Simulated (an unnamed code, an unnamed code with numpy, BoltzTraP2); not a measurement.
# Si2SnGe (invented, CuAu-ordered zincblende type): deformation potentials from strained cells, part 2 of 2

Aim: how do the band edges of Si2SnGe (invented, CuAu-ordered zincblende type) move and split under small strains? The cell was relaxed beforehand at this level; its volume lies 5.6 % over that of the starting entry.

unnamed code; DFT LDA, scalar-relativistic, plane waves, PAW.

So far. Step 5 (Strained cell: uniform, -0.5 %): The pressure is 1.13 GPa.

**9. Strained cell: along z, -0.5 %**

The opposite sign, so that central differences cancel the even orders.

The cell differs from the one that the last finished run ended in (c 5.775 → 5.718 Å).

Contents of input.yaml:

```yaml
crystal:
  lattice:
    - [4.0419903999, 0.0, 0.0]
    - [0.0, 4.0419903999, 0.0]
    - [0.0, 0.0, 5.7180302417]
  atoms:
    - { symbol: Ge, position: [0.0, 0.0, 0.0] }
    - { symbol: Sn, position: [0.5, 0.5, 0.5] }
    - { symbol: Si, position: [0.0, 0.5, 0.2312482827] }
    - { symbol: Si, position: [0.5, 0.0, 0.7687517173] }
kpoints:
  mp_grid: { grid: [8, 8, 6] }
hamiltonian:
  xc: lda
scf:
  occupations: { method: gaussian, width: 0.01 }
  n_extra_bands: 8
output:
  forces: true
  stress: true
  eigenvalues: true
  eigenstates:
    kpoints:
      - [0.0, 0.5, 0.5]
      - [0.5, 0.0, 0.5]
      - [0.0, 0.0, 0.0]
      - [0.5, 0.5, 0.0]
      - [0.0, 0.0, 0.0]
  write_potential: true
  volumetric_format: npy
relax:
  adjacent_minimum: "off"
  f_tol: 0.002
  max_steps: 30
```

Command:

```console
dft run input.yaml --threads 2 --pin off --max-ram 5120MiB --backend cpu --events-out ev --progress --plain --runs-dir out
```

Numbers of over 12 decimals in the logs are rounded to 6 here.

The program printed:

```text
[...]
Crystal: 4 atoms, lattice volume = 93.419 Å³
Basis set: ecut = 420 eV, 1875 PW (Γ)
Bands: 26, of which v1, the nominal top of the filled ones, is band 18 counted from 1 (17 counted from 0)
Symmetry: 8 space group operations
[...]
k-points: 60 of 384 (time reversal used)
[...]
k-point 59: bands = [... 14 lower, 3.7145, 3.7145, 3.7831, 3.8406, 11.4388, 11.7123, 11.7123, 11.8558, ... 4 higher]
--- Relaxed structure (3 steps of the walk, 3 accepted, 0 SCFs on fresh bases) ---
  F+E_penalty+E_count = -11312.08312340 eV   max|allowed force component| = 8.734e-7 eV/Å
  atoms:
    - { symbol: Ge, position: [0, 0.0, 0] }
    - { symbol: Sn, position: [0.5, 0.5, 0.5] }
    - { symbol: Si, position: [0, 0.5, 0.231154] }
    - { symbol: Si, position: [0.5, 0.0, 0.768846] }
[key lines of the parts left out:]
SCF converged after 3 iterations
Free energy (F): -11312.083123 eV
Fermi energy:    7.710905 eV
P = ⅓ Tr σ = 0.3642 GPa (3.642 kbar)
```

It took 19 s on 2 threads of Intel Xeon Platinum 8175M at 2.50GHz (Skylake/Cascade Lake), shared host; peak memory 0.47 GiB.

From the run's Fermi level; bands 1 to 18 are filled. Levels at the listed points:

| k1 | k2 | k3 | band 16 (eV) | band 17 (eV) | band 18 (eV) | band 19 (eV) | band 20 (eV) | band 21 (eV) |
| --- | --- | --- | --- | --- | --- | --- | --- | --- |
| 0 | 0.5 | 0.5 | -1.463 | -1.435 | -0.9983 | 0.0717 | 0.8621 | 2.953 |
| 0.5 | 0 | 0.5 | -1.463 | -1.435 | -0.9983 | 0.0717 | 0.8621 | 2.953 |
| 0 | 0 | 0 | -0.1787 | -0.0717 | -0.0717 | 0.0872 | 0.4518 | 1.381 |
| 0.5 | 0.5 | 0 | -3.078 | -3.078 | -2.882 | 0.3121 | 0.5331 | 0.5331 |
| 0 | 0 | 0 | -0.1787 | -0.0717 | -0.0717 | 0.0872 | 0.4518 | 1.381 |

**10. Deformation potentials**

Levels of different cells share no zero. Differences between bands need none; single edges are taken against the potential at the nuclei and a deep semicore band.

This step: DFT LDA, scalar-relativistic, plane waves, PAW (unnamed code with numpy post-processing).

Numbers from this step:

```
modulus for uniform scaling (Voigt)     : 73 GPa
conduction volume potential             : -3.689 eV, from the deepest semicore band
valence volume potential                : -1.15 eV, from the deepest semicore band
longitudinal constants                  : 142.1, 142.1, 121.1 GPa, along x, y and z of the run's Cartesian frame, ions relaxed
effective acoustic potentials           : 5.24, 3.81 eV, electrons and holes, as the scattering model takes them: the volume part, with a shear part where a uniaxial potential or b and d were obtained; below cubic symmetry the r.m.s. over the strain directions that were run, each counted once
bulk modulus                            : 72.9 GPa
volume deformation potential of the gap : -2.539 eV, dE_gap/dlnV
pressure coefficient of the gap         : 34.5 meV/GPa
```

Central differences at +-0.005; hydro per unit volume strain; mean over a degenerate set; potential at the nuclei: smooth potential under a Gaussian of 0.2 Å, mean over atoms; neither reference gives absolute potentials. Deformation, by row:

| strain | band | point | kx (Å⁻¹) | ky (Å⁻¹) | kz (Å⁻¹) | dE/d(strain), from the electrostatic potential at the nuclei (eV) | the same from the deepest semicore band (eV) | lowest branch less the mean (eV) | highest branch less the mean (eV) |
| --- | --- | --- | --- | --- | --- | --- | --- | --- | --- |
| hydro | conduction | R | 0 | -0.777 | -0.547 | -2.961 | -3.689 | - | - |
| hydro | conduction | Γ | 0 | 0 | 0 | -1.351 | -2.079 | - | - |
| hydro | conduction | M | -0.777 | -0.777 | 0 | 1.586 | 0.858 | - | - |
| hydro | valence | Γ | 0 | 0 | 0 | -0.422 | -1.15 | 0 | 0 |
| xx | conduction | R | 0 | -0.777 | -0.547 | -8.956 | -9.679 | - | - |
| xx | conduction | R | -0.777 | 0 | -0.547 | 2.028 | 1.305 | - | - |
| xx | conduction | Γ | 0 | 0 | 0 | -3.04 | -3.763 | - | - |
| xx | conduction | M | -0.777 | -0.777 | 0 | 2.932 | 2.209 | - | - |
| xx | valence | Γ | 0 | 0 | 0 | -1.669 | -2.391 | -4.647 | 4.647 |
| zz | conduction | R | 0 | -0.777 | -0.547 | -1.948 | -2.706 | - | - |
| zz | conduction | Γ | 0 | 0 | 0 | 2.141 | 1.383 | - | - |
| zz | conduction | M | -0.777 | -0.777 | 0 | -1.104 | -1.862 | - | - |
| zz | valence | Γ | 0 | 0 | 0 | 2.074 | 1.316 | 0 | 0 |

One per cent more volume, by uniform scaling, moves the gap of 0.12 eV by -25 meV.

**11. What came out**

| Quantity | Value |
| --- | --- |
| modulus for uniform scaling (Voigt) | 73 GPa |
| conduction volume potential | -3.689 eV, from the deepest semicore band |
| valence volume potential | -1.15 eV, from the deepest semicore band |
| longitudinal constants | 142.1, 142.1, 121.1 GPa, along x, y and z of the run's Cartesian frame, ions relaxed |
| effective acoustic potentials | 5.24, 3.81 eV, electrons and holes, as the scattering model takes them: the volume part, with a shear part where a uniaxial potential or b and d were obtained; below cubic symmetry the r.m.s. over the strain directions that were run, each counted once |
| bulk modulus | 72.9 GPa |
| volume deformation potential of the gap | -2.539 eV, dE_gap/dlnV |
| pressure coefficient of the gap | 34.5 meV/GPa |

The gap changes by -2.54 eV per unit of uniform volume strain, and by 34 meV per GPa of hydrostatic pressure. Uniform shrinking of the cell opens the gap. Differences between bands need no reference. Shifts of a single edge depend on the reference, and neither one used here is absolute. The order of the valleys is fragile: by their volume potentials in LDA the Γ valley drops below the R valley at a volume change of about -2.3 %, while the starting entry lies at -5.3 %, beyond that point. Spin–orbit coupling is left out, which can shift and split bands of the heavier elements. The structure was built on a prototype and is not known to exist; its stability against other structures was not tested.

[Launcher and loader lines and one remark on files are left out of these logs.]

[Logs are printed without paths, hosts, clocks, repeated set-up lines and the standing remarks that a program may print on its own settings, such as how far it seeks lower states.]

[Hosts, paths, dates, database ids (printed as entryN), source tags and the programs' standing remarks are cut or masked in the printed files.]
